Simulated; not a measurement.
# Random alloy of the zinc-blende GaP-InP line, x = 0.625 (64 atoms): from LDA to hybrid functionals, part 2 of 3

Wanted: a ladder of functionals for random alloy of the zinc-blende GaP-InP line, x = 0.625 (64 atoms) at one geometry.

Kohn-Sham DFT, PBE, PAW (set soft_2), plane waves.

The cell: 12 Ga, 32 P and 20 In. The host structure and its lattice constant were typed by rule, without a check against the phase diagram. Sampling is at Γ alone, for a cell whose shortest periodic width is 12 Å.

So far. Step 3 (Functional HSE06): Forces differ from the reference by 18 meV/Å r.m.s., 3.4 % of their size; the pressure by -1.9 GPa and the gap by +0.85 eV. It took 3.6 min and 24 cycles; the reference's time can't be set against it, since the two runs asked for unlike analyses.

### Step 4. Functional r2SCAN (500 eV)

The meta-GGA r2SCAN uses the kinetic energy density as well as the density and its gradient. Besides, the cutoff goes from 420 to 500 eV.

This step: Kohn-Sham DFT, r2SCAN, PAW (set soft_2), plane waves.

The input, input.yaml:

```yaml
crystal:
  lattice:
    - [11.5825, 0.0, 0.0]
    - [0.0, 11.5825, 0.0]
    - [0.0, 0.0, 11.5825]
  atoms:
    [... the 64 atom lines of step 2 ...]
kpoints:
  mp_grid: { grid: [1, 1, 1] }
hamiltonian:
  xc: r2scan
scf:
  occupations: { method: fermi_dirac, width: 0.025 }
output:
  forces: true
  stress: true
  populations: true
  dos:
    method: { smearing: { sigma: 0.08 } }
    de: 0.1
    projected: { site_lists: { Ga: [Ga], In: [In], P: [P] } }
  eigenvalues: true
```

Started as:

```
$ dft run input.yaml --threads 8 --pin off --max-ram 15872MiB --backend cpu --events-out ev --progress --plain --runs-dir out
```

Log:

```text
[...]
Crystal: 64 atoms, lattice volume = 1553.842 Å³
Basis set: ecut = 500 eV, 39223 PW (Γ), exchange–correlation on 360×360×360 points (64 copies of the dense FFT grid, shifted against one another)
Bands: 352, of which v1, the nominal top of the filled ones, is band 288 counted from 1 (287 counted from 0)
Symmetry: 1 space group operations
[...]
k-points: 1
[...]
SCF iter   1: F=—  HF=-182031.653516 eV  |F-HF|=—  |Δ(HF+E_count)|=         —  Δρ=7.70e-3  dr2=4.56e-1  dr2_τ=3.29e-1  ethr=1.77e-3  ⟨swp⟩=8.0  Hψ=1575  notcnv=0  defer=10
[...]
SCF iter   8: F=—  HF=-182031.987053 eV  |F-HF|=—  |Δ(HF+E_count)|=   4.27e-7  Δρ=2.66e-6  dr2=1.27e-7  dr2_τ=2.17e-9  ethr=1.74e-11  ⟨swp⟩=20.0  Hψ=2229  notcnv=0
SCF iter   9: F=-182031.987052 eV  HF=-182031.987052 eV  |F-HF|=1.37e-8  |Δ(HF+E_count)|=   5.09e-8  Δρ=9.95e-7  dr2=1.95e-8  dr2_τ=2.19e-10  ethr=1.74e-11  ⟨swp⟩=4.0  Hψ=1220  notcnv=0
SCF 1 converged in 9 iterations: F = -182031.987052 eV  dr2 = 1.95e-8
[...]
SCF converged after 9 iterations
Free energy (F): -182031.987052 eV
[...]
Internal energy: -182031.987052 eV  (E = F + TS)
E sigma→0 (E₀):  -182031.987052 eV
Fermi energy:    6.962723 eV
[...]
Σ components = -182031.987052   (vs F -182031.987052, Δ=0.00e0)
--- Forces (eV/Å), atoms counted from 1 ---
  atom   1  Ga    -0.29089612     0.08056932    -0.08465921
  atom   2  P     -0.32281660    -1.04969913    -0.38480717
  atom   3  In    -0.44617248     0.28464884    -0.31712828
  atom   4  P      0.03204869    -0.14479022     0.52586911
[...]
atom  64  P     -0.74417604     0.62100203     0.71517708
  max |Σ_I F_I| component: 4.68e-6 eV/Å
--- Stress (GPa, compression-positive) ---
       -0.920426       0.084338      -0.061637
        0.084338      -0.892765       0.134715
       -0.061637       0.134715      -0.888584
  P = ⅓ Tr σ = -0.9006 GPa (-9.006 kbar)
--- Band table (eV) ---
[...]
--- Löwdin populations: 64 sites ---
  site symbol       q [e]
     0     Ga     12.8692
     1      P      5.2547
     2     In     12.6414
[...]
63      P      5.2596
  spilling = 0.002600 (of n_electrons = 576.000000)
```

The job ended after 35 s (8 threads of Arm Neoverse V2, shared host; peak memory 4.3 GiB; 4.1 min of CPU time).

Forces differ from the reference by 25 meV/Å r.m.s., 4.9 % of their size; the pressure by -1.9 GPa and the gap by +0.43 eV. It took 35 s and 9 cycles; the reference's time can't be set against it, since the two runs asked for unlike analyses.

### Step 5. Functional LDA

LDA has no gradient correction and tends to overbind.

This step: Kohn-Sham DFT, LDA, PAW (set soft_2), plane waves.

input.yaml, as its differences from that of step 4:

```diff
@@ -10,3 +10,3 @@
 hamiltonian:
-  xc: r2scan
+  xc: lda
 scf:
```

Log:

```text
[...]
Crystal: 64 atoms, lattice volume = 1553.842 Å³
Basis set: ecut = 420 eV, 30551 PW (Γ)
Bands: 352, of which v1, the nominal top of the filled ones, is band 288 counted from 1 (287 counted from 0)
Symmetry: 1 space group operations
[...]
k-points: 1
[...]
SCF iter   1: F=—  HF=-176866.486041 eV  |F-HF|=—  |Δ(HF+E_count)|=         —  Δρ=6.08e-3  dr2=4.46e-1  ethr=1.77e-3  ⟨swp⟩=8.0  Hψ=1569  notcnv=0  defer=25
[...]
SCF iter   8: F=—  HF=-176866.288278 eV  |F-HF|=—  |Δ(HF+E_count)|=   1.01e-7  Δρ=2.32e-6  dr2=1.53e-7  ethr=2.15e-10  ⟨swp⟩=3.0  Hψ=628  notcnv=0  defer=59
SCF iter   9: F=-176866.288278 eV  HF=-176866.288278 eV  |F-HF|=7.13e-9  |Δ(HF+E_count)|=   1.02e-8  Δρ=7.50e-7  dr2=1.17e-8  ethr=1.74e-11  ⟨swp⟩=19.0  Hψ=2301  notcnv=0
SCF 1 converged in 9 iterations: F = -176866.288278 eV  dr2 = 1.17e-8
[...]
SCF converged after 9 iterations
Free energy (F): -176866.288278 eV
[...]
Internal energy: -176866.287958 eV  (E = F + TS)
E sigma→0 (E₀):  -176866.288118 eV
Entropy (-TS):   -0.000319 eV (-0.005 meV/atom)
Fermi energy:    6.579347 eV
[...]
Σ components = -176866.288278   (vs F -176866.288278, Δ=0.00e0)
--- Forces (eV/Å), atoms counted from 1 ---
  atom   1  Ga    -0.27175148     0.08089636    -0.07301910
  atom   2  P     -0.26276935    -0.93289474    -0.31973073
  atom   3  In    -0.41725013     0.26376314    -0.29455139
  atom   4  P      0.03275966    -0.13146293     0.48611888
[...]
atom  64  P     -0.65491345     0.54088229     0.62809063
  max |Σ_I F_I| component: 1.91e-5 eV/Å
--- Stress (GPa, compression-positive) ---
       -3.507370       0.075886      -0.053275
        0.075886      -3.484186       0.114706
       -0.053275       0.114706      -3.481089
  P = ⅓ Tr σ = -3.4909 GPa (-34.909 kbar)
--- Band table (eV) ---
[...]
--- Löwdin populations: 64 sites ---
  site symbol       q [e]
     0     Ga     12.9381
     1      P      5.1709
     2     In     12.7349
[...]
63      P      5.1763
  spilling = 0.002356 (of n_electrons = 576.000000)
```

It took 13 s on 8 threads; peak memory 1.7 GiB.

Forces differ from the reference by 39 meV/Å r.m.s., 7.5 % of their size; the pressure by -4.5 GPa and the gap by -0.22 eV.

### Step 6. Functional HSE06, support functions

HSE06 mixes in a quarter of exact exchange at short range, which counters self-interaction, at a higher cost. Besides, the basis becomes support functions.

This step: Kohn-Sham DFT, HSE06, PAW (set soft_2), localised support functions (medium).

input.yaml, the sections that differ from step 5:

```yaml
hamiltonian:
  xc: hse06
scf:
  occupations: { method: fermi_dirac, width: 0.025 }
  eigensolver: { kind: { support_functions: { accuracy: medium } } }
  max_iter: 150
output:
  forces: true
  stress: true
  populations: true
  dos:
    method: { smearing: { sigma: 0.08 } }
    de: 0.1
    projected: { site_lists: { Ga: [Ga], In: [In], P: [P] } }
# crystal, kpoints: as in step 5
```

Log:

```text
Warning: scf.eigensolver.kind.support_functions: disabling space-group detection — the functions' gradient is summed over unrotated k-points, so no spatial operation reduces the k-mesh or symmetrises the density; time reversal is kept, so that k and −k are solved as one point where they differ and the mesh holds both, and exact exchange and, on two spinor components, a DFT+U term hold to it where the run has them: [...]
settings of this run that can trade accuracy for cost: scf.eigensolver.kind.support_functions [...]
[...]
Crystal: 64 atoms, lattice volume = 1553.842 Å³
Basis set: ecut = 420 eV, 30551 PW (Γ), exchange–correlation on 160×160×160 points (8 copies of the dense FFT grid, shifted against one another)
Bands: 346, of which v1, the nominal top of the filled ones, is band 288 counted from 1 (287 counted from 0)
Symmetry: 1 space group operations
k-points: 1
[...]
Frozen-core exchange: fock
the exchange is summed on every point of a grid of 54 × 54 × 54, since by a count of pairs a coarse grid of it takes 1.82 times the work, which unasked may be 1.00. A run that takes a coarse grid, as one with more room, another radius or other atoms can, [...]
SCF iter   1: F=—  HF=-181616.257341 eV  |F-HF|=—  |Δ(HF+E_count)|=         —  Δρ=4.18e-2  dr2=2.08e1  ethr=1.00e-1
[...]
SCF iter  15: F=—  HF=-181649.695902 eV  |F-HF|=—  |Δ(HF+E_count)|=   6.93e-6  Δρ=1.51e-6  dr2=2.07e-8  ethr=4.23e-12  κ⁻¹=1.3e-5(r=8)
SCF iter  16: F=-181649.695902 eV  HF=-181649.695902 eV  |F-HF|=4.66e-9  |Δ(HF+E_count)|=   3.79e-7  Δρ=6.47e-7  dr2=5.19e-9  ethr=3.60e-12
No other occupation of the levels around the gap (1.481 eV) was tried. Of the excitations found among 13 occupied and 13 unoccupied levels over 4.13 eV the one that comes closest to being self-consistent, from an occupied level near P atom 39 (100 % of it band 287) into an unoccupied one near Ga atom 18 (100 % of it band 288), [...]
SCF 1 converged in 16 iterations: F = -181649.707164 eV  dr2 = 5.19e-9
[...]
output.dos: on the support functions the solved levels are converged up to 3.945 eV from the Fermi level, so that the curves end at 3.486 eV, below the run's highest bands: a larger scf.n_extra_bands or scf.max_iter (beside forces or a stress its default or more) can extend them
SCF converged after 16 iterations
[...]
Free energy (F): -181649.707164 eV
Frozen-core exchange: fock
[...]
Internal energy: -181649.707164 eV  (E = F + TS)
E sigma→0 (E₀):  -181649.707164 eV
Fermi energy:    6.916923 eV
[...]
Σ components = -181649.707164   (vs F -181649.707164, Δ=0.00e0)
--- Forces (eV/Å), atoms counted from 1 ---
  atom   1  Ga    -0.30629791     0.08844958    -0.08479320
  atom   2  P     -0.29543608    -1.03382992    -0.35783106
  atom   3  In    -0.45542360     0.28791859    -0.32133075
  atom   4  P      0.03133642    -0.14560708     0.53599072
[...]
atom  64  P     -0.72544906     0.60288248     0.69938381
  max |Σ_I F_I| component: 2.78e-3 eV/Å
--- Stress (GPa, compression-positive) ---
       -0.939962       0.085699      -0.063419
        0.085699      -0.912226       0.136764
       -0.063419       0.136765      -0.908303
  P = ⅓ Tr σ = -0.9202 GPa (-9.202 kbar)
--- Band table (eV) ---
[...]
guard bands above this table: 23 of the run's 346 bands (output.publish_guard_bands: true publishes all)
--- Löwdin populations: 64 sites ---
  site symbol       q [e]
     0     Ga     12.8448
     1      P      5.2645
     2     In     12.6387
[...]
63      P      5.2694
  spilling = 0.002519 (of n_electrons = 576.000000)
[...]
```

Wall time 11 min (8 threads); peak memory 11 GiB; 86 min of CPU time.

The program notes that the band table was not solved further than the SCF left it and it switched symmetry off.

Keys that differ from the reference: hamiltonian.xc = "hse06", support_functions.accuracy = "medium" and scf.max_iter = 150.

Forces differ from the reference by 17 meV/Å r.m.s., 3.4 % of their size; the pressure by -1.9 GPa and the gap by +0.85 eV. It took 11 min and 16 cycles; the reference's time can't be set against it, since the two runs asked for unlike analyses. The two runs also began from different starting densities, which bears on cycles and time. Against plane waves with the same functional the forces differ by 0.36 meV/Å r.m.s.

### Step 7. Functional PBE0

PBE0 mixes in a quarter of exact exchange at all ranges.

This step: Kohn-Sham DFT, PBE0, PAW (set soft_2), plane waves.

input.yaml, the sections that differ from step 6:

```yaml
hamiltonian:
  xc: pbe0
scf:
  occupations: { method: fermi_dirac, width: 0.025 }
output:
  forces: true
  stress: true
  populations: true
  dos:
    method: { smearing: { sigma: 0.08 } }
    de: 0.1
    projected: { site_lists: { Ga: [Ga], In: [In], P: [P] } }
  eigenvalues: true
# crystal, kpoints: as in step 6
```

Log:

```text
[...]
Crystal: 64 atoms, lattice volume = 1553.842 Å³
Basis set: ecut = 420 eV, 30551 PW (Γ), exchange–correlation on 160×160×160 points (8 copies of the dense FFT grid, shifted against one another)
Bands: 352, of which v1, the nominal top of the filled ones, is band 288 counted from 1 (287 counted from 0)
Symmetry: 1 space group operations
[...]
k-points: 1
[...]
SCF iter   1: F=—  HF=-181546.523574 eV  |F-HF|=—  |Δ(HF+E_count)|=         —  Δρ=1.43e-3  dr2=2.95e-2  ethr=1.77e-3  ⟨swp⟩=20.0  Hψ=1731  notcnv=2
[...]
SCF iter   5: F=—  HF=-181546.529909 eV  |F-HF|=—  |Δ(HF+E_count)|=   1.68e-5  Δρ=1.01e-4  dr2=1.72e-4  ethr=2.25e-7  ⟨swp⟩=5.0  Hψ=743  notcnv=0  defer=6
SCF iter   6: F=-181546.529973 eV  HF=-181546.529981 eV  |F-HF|=7.30e-6  |Δ(HF+E_count)|=   7.20e-5  Δρ=2.92e-5  dr2=2.60e-5  ethr=2.99e-8  ⟨swp⟩=6.0  Hψ=837  notcnv=0  defer=6
SCF 1 stopped early in 6 iterations: F = -181546.529973 eV  dr2 = 2.60e-5
[...]
Frozen-core exchange: fock
SCF iter   1: F=—  HF=-181641.678048 eV  |F-HF|=—  |Δ(HF+E_count)|=         —  Δρ=7.93e-3  dr2=4.29e-1  ethr=4.51e-8  ⟨swp⟩=18.0  Hψ=2660  notcnv=0
[...]
SCF iter   8: F=-181641.804362 eV  HF=-181641.804366 eV  |F-HF|=4.73e-6  |Δ(HF+E_count)|=   1.48e-5  Δρ=9.93e-6  dr2=4.84e-5  ethr=7.17e-10  ⟨swp⟩=4.0  Hψ=1832  notcnv=0
SCF 2 stopped early in 8 iterations: F = -181641.804362 eV  dr2 = 4.84e-5
[...]
hybrid outer 1: dexx = +3.409e-1 eV, tail = 4.94e-4 eV
Frozen-core exchange: fock
SCF iter   1: F=—  HF=-181641.799074 eV  |F-HF|=—  |Δ(HF+E_count)|=         —  Δρ=3.92e-5  dr2=3.96e-5  ethr=4.29e-7  ⟨swp⟩=17.0  Hψ=978  notcnv=0
[...]
SCF iter   7: F=—  HF=-181641.799101 eV  |F-HF|=—  |Δ(HF+E_count)|=   8.04e-8  Δρ=6.61e-7  dr2=2.08e-8  ethr=1.30e-12  ⟨swp⟩=6.0  Hψ=1184  notcnv=0  defer=7
SCF iter   8: F=-181641.799101 eV  HF=-181641.799101 eV  |F-HF|=1.98e-9  |Δ(HF+E_count)|=   4.31e-9  Δρ=1.55e-7  dr2=2.87e-9  ethr=1.30e-12  ⟨swp⟩=6.0  Hψ=772  notcnv=0  defer=6
SCF 3 converged in 8 iterations: F = -181641.799101 eV  dr2 = 2.87e-9
[...]
Frozen-core exchange: fock
SCF iter   1: F=—  HF=-181641.799100 eV  |F-HF|=—  |Δ(HF+E_count)|=         —  Δρ=9.14e-7  dr2=1.51e-8  ethr=1.39e-10  ⟨swp⟩=20.0  Hψ=1217  notcnv=6
[...]
SCF iter   2: F=-181641.799100 eV  HF=-181641.799100 eV  |F-HF|=3.06e-9  |Δ(HF+E_count)|=  3.78e-10  Δρ=2.84e-7  dr2=5.52e-9  ethr=2.03e-12  ⟨swp⟩=5.0  Hψ=1028  notcnv=0
SCF 4 converged in 2 iterations: F = -181641.799100 eV  dr2 = 5.52e-9
[...]
Free energy (F): -181641.799100 eV
Frozen-core exchange: fock
[...]
Internal energy: -181641.799100 eV  (E = F + TS)
E sigma→0 (E₀):  -181641.799100 eV
Fermi energy:    6.897537 eV
[...]
Σ components = -181641.799100   (vs F -181641.799100, Δ=0.00e0)
--- Forces (eV/Å), atoms counted from 1 ---
  atom   1  Ga    -0.30675586     0.08894495    -0.08479450
  atom   2  P     -0.29799866    -1.03971656    -0.36012027
  atom   3  In    -0.45704115     0.28978208    -0.32283501
  atom   4  P      0.03165058    -0.14669202     0.53898327
[...]
atom  64  P     -0.72900679     0.60576655     0.70307443
  max |Σ_I F_I| component: 6.22e-5 eV/Å
--- Stress (GPa, compression-positive) ---
       -1.168657       0.085342      -0.063089
        0.085342      -1.140611       0.136856
       -0.063089       0.136856      -1.136697
  P = ⅓ Tr σ = -1.1487 GPa (-11.487 kbar)
--- Band table (eV) ---
[...]
--- Löwdin populations: 64 sites ---
  site symbol       q [e]
     0     Ga     12.8445
     1      P      5.2660
     2     In     12.6370
[...]
63      P      5.2710
  spilling = 0.002509 (of n_electrons = 576.000000)
```

Wall time 3.8 min (8 threads); peak memory 4.6 GiB.

Forces differ from the reference by 20 meV/Å r.m.s., 3.9 % of their size; the pressure by -2.1 GPa and the gap by +1.5 eV. It took 3.8 min and 24 cycles; the reference's time can't be set against it, since the two runs asked for unlike analyses.

### Step 8. Functional PBEsol

PBEsol restores the gradient expansion of exchange for slowly varying densities and usually gives shorter bonds in solids than PBE.

This step: Kohn-Sham DFT, PBEsol, PAW (set soft_2), plane waves.

input.yaml, as its differences from that of step 7:

```diff
@@ -10,3 +10,3 @@
 hamiltonian:
-  xc: pbe0
+  xc: pbesol
 scf:
```

Log:

```text
[...]
Crystal: 64 atoms, lattice volume = 1553.842 Å³
Basis set: ecut = 420 eV, 30551 PW (Γ), exchange–correlation on 160×160×160 points (8 copies of the dense FFT grid, shifted against one another)
Bands: 352, of which v1, the nominal top of the filled ones, is band 288 counted from 1 (287 counted from 0)
Symmetry: 1 space group operations
[...]
k-points: 1
[...]
SCF iter   1: F=—  HF=-179117.195682 eV  |F-HF|=—  |Δ(HF+E_count)|=         —  Δρ=3.31e-3  dr2=2.37e-1  ethr=1.77e-3  ⟨swp⟩=8.0  Hψ=1568  notcnv=0  defer=25
[...]
SCF iter   7: F=—  HF=-179117.074499 eV  |F-HF|=—  |Δ(HF+E_count)|=   4.80e-6  Δρ=4.65e-6  dr2=4.65e-7  ethr=8.68e-10  ⟨swp⟩=3.0  Hψ=583  notcnv=0  defer=59
SCF iter   8: F=-179117.074500 eV  HF=-179117.074500 eV  |F-HF|=5.06e-9  |Δ(HF+E_count)|=   6.15e-7  Δρ=1.49e-6  dr2=7.74e-8  ethr=1.74e-11  ⟨swp⟩=20.0  Hψ=2301  notcnv=0
SCF 1 converged in 8 iterations: F = -179117.074500 eV  dr2 = 7.74e-8
[...]
SCF converged after 8 iterations
Free energy (F): -179117.074500 eV
[...]
Internal energy: -179117.074472 eV  (E = F + TS)
E sigma→0 (E₀):  -179117.074486 eV
Entropy (-TS):   -0.000028 eV (-0.000 meV/atom)
Fermi energy:    6.797468 eV
[...]
Σ components = -179117.074500   (vs F -179117.074500, Δ=0.00e0)
--- Forces (eV/Å), atoms counted from 1 ---
  atom   1  Ga    -0.28359047     0.08156571    -0.07692719
  atom   2  P     -0.27588836    -0.96418488    -0.33940788
  atom   3  In    -0.42402230     0.26913763    -0.30199379
  atom   4  P      0.02874136    -0.13253221     0.49476324
[...]
atom  64  P     -0.68281551     0.56833497     0.65448866
  max |Σ_I F_I| component: 1.04e-5 eV/Å
--- Stress (GPa, compression-positive) ---
       -1.708717       0.082408      -0.060777
        0.082408      -1.684074       0.126809
       -0.060777       0.126809      -1.680801
  P = ⅓ Tr σ = -1.6912 GPa (-16.912 kbar)
--- Band table (eV) ---
[...]
--- Löwdin populations: 64 sites ---
  site symbol       q [e]
     0     Ga     12.9180
     1      P      5.1930
     2     In     12.7123
[...]
63      P      5.1981
  spilling = 0.002370 (of n_electrons = 576.000000)
```

It took 13 s on 8 threads; peak memory 1.9 GiB.

Forces differ from the reference by 21 meV/Å r.m.s., 4.0 % of their size; the pressure by -2.7 GPa and the gap by -0.087 eV.

[end of part 2 of 3]

[Logs are printed without paths, hosts, clocks, repeated set-up lines and the standing remarks that a program may print on its own settings, such as how far it seeks lower states.]

[Hosts, paths, dates, database ids (printed as entryN), source tags and the programs' standing remarks are cut or masked in the printed files.]
